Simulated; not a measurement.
# Random alloy of the zinc-blende GaAs-InAs line, x = 0.5 (64 atoms): relaxation and levels of theory

Which bonds does the relaxation leave, and how do the Kohn-Sham gap, forces and pressure change with k-mesh and functional?

Calculated with an electronic-structure code: Kohn-Sham DFT, PBE, PAW (set soft_2), plane waves; cutoff 420 eV, Γ point, fermi-dirac smearing of 0.025 eV.

In doubt: the hybrid run may have settled on a false gap or state (in some of the runs), so the values of those runs are not to be relied on.

**The cell**

The cell holds 64 atoms: 16 In, 32 As and 16 Ga. Cell: a = 11.940 Å, b = 11.940 Å, c = 11.940 Å, α = 90.0°, β = 90.0°, γ = 90.0°. It derives from GaAs (zinc-blende GaAs-InAs) and InAs, repeated 2×2×2. Zinc-blende GaAs-InAs: 64 atoms, 16 of 32 Ga sites given to In at random, cell and internal coordinates interpolated linearly between the end members (Vegard's rule); not relaxed, displaced by a Gaussian of 0.02 Å. Lattice constants are starting values near those of PBE.

Cell and atoms were relaxed with PBE. The walk converged after 7 steps by the program's count, with a largest force component of 0.0177 eV/Å; it began at an r.m.s. force component of 0.50 eV/Å. The edges went from 11.940, 11.940, 11.940 to 12.023, 11.989, 12.007 Å, and the volume from 26.597 to 27.038 Å³ an atom (+1.7 %).

The input of the reference single point:

```yaml
crystal:
  lattice:
    - [12.02237, 0.0603, -0.04121]
    - [0.0603, 11.9883, 0.05591]
    - [-0.04121, 0.05591, 12.00701]
  atoms:
    - { symbol: In, position: [0.0063, 0.00404, 0.00415] }
    - { symbol: As, position: [0.13002, 0.13376, 0.13477] }
    - { symbol: Ga, position: [0.00336, 0.25326, 0.25414] }
    - { symbol: As, position: [0.11887, 0.36812, 0.38302] }
    [... 58 atom lines left out ...]
    - { symbol: In, position: [0.7532, 0.74514, 0.49829] }
    - { symbol: As, position: [0.87539, 0.87672, 0.623] }
kpoints:
  mp_grid: { grid: [1, 1, 1] }
hamiltonian:
  xc: pbe
scf:
  occupations: { method: fermi_dirac, width: 0.025 }
output:
  forces: true
  stress: true
  populations: true
  dos:
    method: { smearing: { sigma: 0.08 } }
    de: 0.05
    projected: { site_lists: { As: [As], Ga: [Ga], In: [In] } }
  eigenvalues: true
  write_density: true
  write_potential: true
  volumetric_format: npy
```

**Bonds after relaxation**

Bonds by pair of elements; cutoffs follow the first minimum of g(r), held within bounds set by covalent radii, and pairs that aren't listed don't count as bonded:

| pair A-B | cutoff (Å) | bonds | mean length (Å) | spread (Å) | shortest (Å) | B about A | A about B |
| --- | --- | --- | --- | --- | --- | --- | --- |
| As-Ga | 2.98 | 64 | 2.53 | 0.019 | 2.50 | 2 | 4 |
| As-In | 3.08 | 64 | 2.67 | 0.014 | 2.64 | 2 | 4 |

How many atoms have how many bonded neighbours:

| element | mean | 4 |
| --- | --- | --- |
| As | 4 | 32 |
| Ga | 4 | 16 |
| In | 4 | 16 |

**Levels of theory**

Single points at the relaxed geometry:

```
functional  k-mesh  Kohn-Sham gap (eV)  pressure (GPa)  r.m.s. force component (eV/Å)  SCF cycles     time
       PBE   1×1×1               0.134           -0.01                          0.007           8     45 s
       PBE   2×2×2               0.164           -0.91                          0.076           9  8.1 min
    r2SCAN   1×1×1             0.115 †           -2.30                          0.019           9     91 s
    PBEsol   1×1×1               0.134           -2.55                          0.010           8     42 s
```

The gap is that between the highest filled and lowest empty Kohn-Sham level on the run's k-points; † or a dash marks runs with no clear gap, where levels at the Fermi energy are far from full or empty or nearly touch. Cutoffs: 420 eV for PBE and PBEsol; 500 eV for r2SCAN. Times come from shared hosts and are rough.

**Findings**

The Kohn-Sham gap is 0.13 eV with PBE on the 1×1×1 mesh and 0.16 eV on 2×2×2. On the reference's mesh the gap changes with PBEsol by under 0.01 eV. Against the reference the pressure changes with r2SCAN by -2.3 GPa and PBEsol by -2.5 GPa; a negative change means a smaller volume than PBE would take. The denser mesh moves the energy by -71.0 meV/atom and the pressure by -0.90 GPa, so the reference mesh, on which the relaxation ran, isn't converged. On it the r.m.s. force component is 0.076 eV/Å against 0.007, so the geometry is at rest on the reference mesh alone.

Limits: 1 converged run is left out of the tables as doubtful: HSE06 on 1×1×1 (the hybrid may have settled on a false gap or state). All single points share the geometry relaxed with PBE. One random arrangement of the atoms on their sites. In some runs the program notes that it cut back its work space to fit the memory limit. Spin–orbit coupling is left out; it splits the top valence bands of compounds with Ge, As, Se, Sb or Te and narrows their gaps.

Measured cost of this study's runs, whether or not they are used above (InGaAs2, 64 atoms), all on 4 threads of Arm Neoverse V1, shared host:

| run | level | k-mesh | cutoff | wall time |
| --- | --- | --- | --- | --- |
| SCF | PBE | 1×1×1 | 420 eV | 31 s |
| cell relaxation | PBE | 1×1×1 | 420 eV | 4.2 min |
| SCF and DOS | PBE | 1×1×1 | 420 eV | 45 s |
| SCF and DOS | PBE | 2×2×2 | 420 eV | 8.1 min |
| SCF and DOS | HSE06 | 1×1×1 | 420 eV | 21 min |
| SCF and DOS | r2SCAN | 1×1×1 | 500 eV | 91 s |
| SCF and DOS | PBEsol | 1×1×1 | 420 eV | 42 s |

[Logs are printed without paths, hosts, clocks, repeated set-up lines and the standing remarks that a program may print on its own settings, such as how far it seeks lower states.]

[Hosts, paths, dates, database ids (printed as entryN), source tags and the programs' standing remarks are cut or masked in the printed files.]
